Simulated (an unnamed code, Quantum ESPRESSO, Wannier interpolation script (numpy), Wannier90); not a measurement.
# 1T MnS2 monolayer: topological class of the filled bands

Do the filled bands of 1T MnS2 monolayer carry a topological index?

Program: the unnamed code. Level of theory: PBE with U = 4 eV on Mn, plane waves, spinors with spin–orbit coupling. Results are calculated unless marked as measured.

**1. Set-up**

The cell holds 3 atoms: 1 Mn and 2 S. Cell: a = 3.348 Å, b = 3.348 Å, c = 15.820 Å, α = 90.0°, β = 90.0°, γ = 120.0°. own sheet built from covalent radii, 13 A of vacuum; start for a relaxation. Vacuum lies along c.

 

**2. Coarse relaxation**

The built sheet is only a guess, so atoms and in-plane cell are relaxed first, cheaply: no spin–orbit coupling and a coarse mesh. The height of the cell is held.

The input, input.yaml:

```yaml
crystal:
  lattice:
    - [3.34768, 0.0, 0.0]
    - [-1.67384, 2.899176, 0.0]
    - [0.0, 0.0, 15.82]
  atoms:
    - { symbol: Mn, position: [0.0, 0.0, 0.5], spin: 4.0 }
    - { symbol: S, position: [0.33333333, 0.66666667, 0.58899497] }
    - { symbol: S, position: [0.66666667, 0.33333333, 0.41100503] }
magnetization:
  spin_polarized: true
kpoints:
  mp_grid: { grid: [6, 6, 1] }
scf:
  occupations: { method: fermi_dirac, width: 0.05 }
  max_iter: 100
hamiltonian:
  xc: pbe
  hubbard: { sites: [{ species: Mn, l: d, u_eff: 4.0 }] }
relax:
  adjacent_minimum: "off"
  f_tol: 0.05
  max_steps: 40
  cell: { fix: [c, alpha, beta] }
```

On the command line:

```
> dft run input.yaml --threads 4 --pin off --max-ram 10240MiB --backend cpu --events-out ev --progress --plain --runs-dir out
```

Numbers of over 12 decimals in the logs are rounded to 6 here.

Output:

```text
Mn: projections on atomic orbitals take those of the free atom [Ne] 3s2 3p6 3d5 4s2, of charge +0.00 (hamiltonian.pseudopotentials.projection_atoms); the dataset's partial waves leave at most 9.0e-7 of an orbital's norm unspanned inside its sphere
[...]
F+E_penalty+E_count = -5702.38700776 eV   max|allowed force component| = 6.013e-4 eV/Å   (the final SCF, on the basis selected at the relaxed cell)
  cell:  # Å, volume = 167.6800 Å³
    - [3.498421, 0.0, 0]
    - [-1.749211, 3.029722, 0]
    - [0, 0, 15.82]
  atoms:
    - { symbol: Mn, position: [0, 0, 0.500000] }
    - { symbol: S, position: [0.333333, 0.666667, 0.582744] }
    - { symbol: S, position: [0.666667, 0.333333, 0.417256] }
[key lines of the parts left out:]
SCF converged after 9 iterations
Magnetization: 3.0000 μB (15.0000 up, 12.0000 down)
Free energy (F): -5702.387008 eV
Fermi energy:    -1.255759 eV
P = ⅓ Tr σ = 0.0079 GPa (0.079 kbar)
```

The job ended after 6.4 s (4 threads of Arm Neoverse V1, shared host; peak memory 0.47 GiB; 21 s of CPU time).

Relaxation path:

```
step  energy less that of the first step (eV)  largest force component (eV/Å)  pressure (GPa)  volume (Å³)
   1                                   0.0000                          0.2720            0.75       153.54
   2                                  -0.0878                          0.0827            0.35       165.10
   3                                  -0.0909                          0.0096            0.05       167.31
   4                                  -0.0910                          0.0008            0.00       167.68
  5*                                  -0.0919                          0.0006            0.01       167.68
```

Relaxation steps marked * repeat the geometry before them on a plane-wave basis chosen anew for their cell, so energy and pressure can jump there.

The run keeps the 12 symmetry operations that it works with, so distortions that break them were not tested.

```
cell as run  before  after  change
      a (Å)   3.348  3.498  +4.5 %
      b (Å)   3.348  3.498  +4.5 %
```

The atoms that moved most (Å, along periodic axes as changes of fractional coordinates times the final cell, across vacuum about the mean position):

```
atom     dx     dy      dz  length
  S2  0.000  0.000  -0.099   0.099
  S3  0.000  0.000   0.099   0.099
```

Final coordinates:

```xyz
3
Lattice="3.4984 0.0000 0.0000 -1.7492 3.0297 0.0000 0.0000 0.0000 15.8200" Properties=species:S:1:pos:R:3
Mn    0.0000    0.0000    7.9100
S     0.0000    2.0198    9.2190
S     1.7492    1.0099    6.6010
```

**3. Relaxation**

A finer mesh and a tighter force limit carry the relaxation on; a new start also renews the basis for the changed cell.

input.yaml, the sections that differ from step 2:

```yaml
crystal:
  lattice:
    - [3.4984212861, 0.0, 0.0]
    - [-1.7492106431, 3.0297217069, 0.0]
    - [0.0, 0.0, 15.82]
  atoms:
    - { symbol: Mn, position: [0.0, 0.0, 0.5], spin: 4.0 }
    - { symbol: S, position: [0.3333333333, 0.6666666667, 0.5827437826] }
    - { symbol: S, position: [0.6666666667, 0.3333333333, 0.4172562174] }
kpoints:
  mp_grid: { grid: [8, 8, 1] }
relax:
  adjacent_minimum: "off"
  f_tol: 0.01
  max_steps: 60
  cell: { fix: [c, alpha, beta] }
# magnetization, scf, hamiltonian: as in step 2
```

Output:

```text
[...]
Crystal: 3 atoms, lattice volume = 167.680 Å³
Basis set: ecut = 420 eV, 3275 PW (Γ), exchange–correlation on 48×48×216 points (8 copies of the dense FFT grid, shifted against one another)
Bands: 20, of which v1, the nominal top of the filled ones, is band 14 counted from 1 (13 counted from 0)
Symmetry: 12 space group operations
[...]
Occupation matrices written to <dir>
--- Relaxed structure (2 steps of the walk, 2 accepted, 1 SCFs on fresh bases) ---
[...]
cell:  # Å, volume = 167.6014 Å³
    - [3.497601, 2.8860797850251083e-11, 0]
    - [-1.748800, 3.029011, 0]
    - [0, 0, 15.82]
  atoms:
    - { symbol: Mn, position: [0, 0, 0.500000] }
    - { symbol: S, position: [0.333333, 0.666667, 0.582912] }
    - { symbol: S, position: [0.666667, 0.333333, 0.417088] }
[key lines of the parts left out:]
SCF converged after 8 iterations
Magnetization: 3.0000 μB (15.0000 up, 12.0000 down)
Free energy (F): -5702.401821 eV
Fermi energy:    -1.335945 eV
P = ⅓ Tr σ = 0.0120 GPa (0.120 kbar)
```

Run time: 5.2 s. Hardware: 4 threads; peak memory 0.48 GiB; 19 s of CPU time.

Little changed from the start: no atom moved by 0.005 Å and no cell edge by 0.1 %.

The relaxations use PAW potentials, the runs below norm-conserving ones.

**4. The state with spin–orbit coupling, the unnamed code**

Spin–orbit coupling can change the order of the bands, so the run uses two-component states.

Starting order: parallel moments, majority spin along (0.00, 0.00, 1.00).

The input, input.yaml:

```yaml
crystal:
  lattice:
    - [3.4976005009, 0.0, 0.0]
    - [-1.7488002505, 3.029010886, 0.0]
    - [0.0, 0.0, 15.82]
  atoms:
    - { symbol: Mn, position: [0.0, 0.0, 0.5], spin: 4.0, spin_axis: [0.0, 0.0, 1.0] }
    - { symbol: S, position: [0.3333333333, 0.6666666667, 0.5829123833] }
    - { symbol: S, position: [0.6666666667, 0.3333333333, 0.4170876167] }
kpoints:
  mp_grid: { grid: [7, 7, 1] }
  band_path:
    path:
      - [0.0, 0.0, 0.0]
      - [0.5, 0.0, 0.0]
      - [0.3333333333, 0.3333333333, 0.0]
      - [0.0, 0.0, 0.0]
    npoints: 15
scf:
  occupations: { method: fermi_dirac, width: 0.05 }
  n_extra_bands: 11
  max_iter: 120
hamiltonian:
  xc: pbe
  pseudopotentials: { kind: nc_fr }
  hubbard: { sites: [{ species: Mn, l: d, u_eff: 4.0 }] }
magnetization:
  noncollinear: true
  spin_orbit: true
basis:
  ecutwfc: 1040.0
output:
  write_bands: true
  eigenvalues: true
checkpoint:
  write: ck
```

Output:

```text
Warning: basis.ecutwfc = 1040 eV is below the records' recommended 1306.14654 eV, and the density's cutoff is lower with it unless basis.ecutrho_ratio is high enough to keep the records' density cutoff: compare with a run at a higher cutoff
[...]
Crystal: 3 atoms, lattice volume = 167.601 Å³
Basis set: ecut = 1040 eV, 12749 PW (Γ)
[...]
k-point 0: bands = [... 23 lower, -1.8152, -1.7459, -1.3866, -1.3110, -0.0132, 0.0246, 0.9134, 0.9531, ... 7 higher]
  k-point 1: bands = [... 23 lower, -2.2272, -2.1674, -1.8280, -1.6365, -0.8542, -0.0985, 0.9515, 1.3223, ... 7 higher]
  k-point 2: bands = [... 23 lower, -2.8223, -2.4368, -2.3681, -2.3408, -1.0563, -0.1935, 0.8610, 1.6319, ... 7 higher]
  k-point 7: bands = [... 23 lower, -3.8042, -3.5412, -3.2303, -3.1660, -1.1389, -0.6634, 1.3346, 1.4722, ... 7 higher]
Occupation matrices written to <dir>
[key lines of the parts left out:]
SCF converged after 20 iterations
Magnetization: |M| = 2.9996 μB,  M = (+0.0000, +0.0000, +2.9996) μB
Free energy (F): -3563.529743 eV
Fermi energy:    -1.277963 eV
```

The job ended after 70 s (4 threads; peak memory 2.7 GiB; 4.6 min of CPU time).

Numbers from this step:

| Property | Result |
| --- | --- |
| Fermi energy | -1.278 eV |
| gap, the smaller of mesh and path | 0.069 eV |
| magnetization | 3.000 μB |

The run ends ferromagnetic, in the typed pattern.

The cutoff lies under the one recommended for these potentials, to save time; total energies need not be converged at it.

**5. Topological invariants**

The run restarts from the converged density, follows the filled states over planes of the zone, and reads parities where the symmetry of the state allows it.

input.yaml, the sections that differ from step 4:

```yaml
kpoints:
  mp_grid: { grid: [7, 7, 1] }
checkpoint:
  read: ck
output:
  topological_invariants: true
# crystal, scf, hamiltonian, magnetization, basis: as in step 4
```

Output:

```text
[...]
Crystal: 3 atoms, lattice volume = 167.601 Å³
Basis set: ecut = 1040 eV, 12749 PW (Γ)
Bands: 38, of which v1, the nominal top of the filled ones, is band 27 counted from 1 (26 counted from 0)
Symmetry: 6 space group operations + 6 with time reversal
[...]
k-points: 8 of 49 (time reversal used)
[...]
the run has no time-reversal symmetry; each plane has a Chern number C
  bands 27 and 28 are separated throughout the plane, as estimated from the states at the SCF's k-points
  smallest direct gap kept (no minimum is searched for): 0.5732 eV, known to 4.2e-3 eV, at k = (0.1890, 0.8110, 0.0000) in reciprocal vectors
  plane       C
  k3 = 0      0
[key lines of the parts left out:]
Converged-ψ floor refinement (derivative, response, wavefunction or occupation consumer): ⟨swp⟩=10.1  Hψ=1420  notcnv=0
SCF converged after 3 iterations
Magnetization: |M| = 2.9996 μB,  M = (+0.0000, +0.0000, +2.9996) μB
Free energy (F): -3563.529743 eV
Fermi energy:    -1.277938 eV
```

It took 50 s on 4 threads; peak memory 2 GiB; 3.1 min of CPU time.

Planes of the zone:

```
normal   place          result
    b3  centre  Chern number 0
```

All planes carry Chern number 0, so the filled bands give no quantised Hall current.

**6. Outcome**

| Quantity | Value |
| --- | --- |
| direct gap between filled and empty bands | open |
| Chern numbers of the planes | 0 |

**Reading.** All planes carry Chern number 0, so the filled bands give no quantised Hall current. The typed magnetic state was kept; it was not shown to be the lowest, and a real sample may order otherwise.

[Logs and program files are shortened in this print: banners, set-up blocks, solver, clock and traceback lines can be left out without a mark of their own.]

[Logs are printed without paths, hosts, clocks, repeated set-up lines and the standing remarks that a program may print on its own settings, such as how far it seeks lower states.]

[Hosts, paths, dates, database ids (printed as entryN), source tags and the programs' standing remarks are cut or masked in the printed files.]

[Where a cell is said to come from a database of computed structures, the database is the Materials Project.]

[Lattice constants of own cells that a recipe calls measured were typed without a cited source.]

[This study's Quantum ESPRESSO runs used version 7.5.]
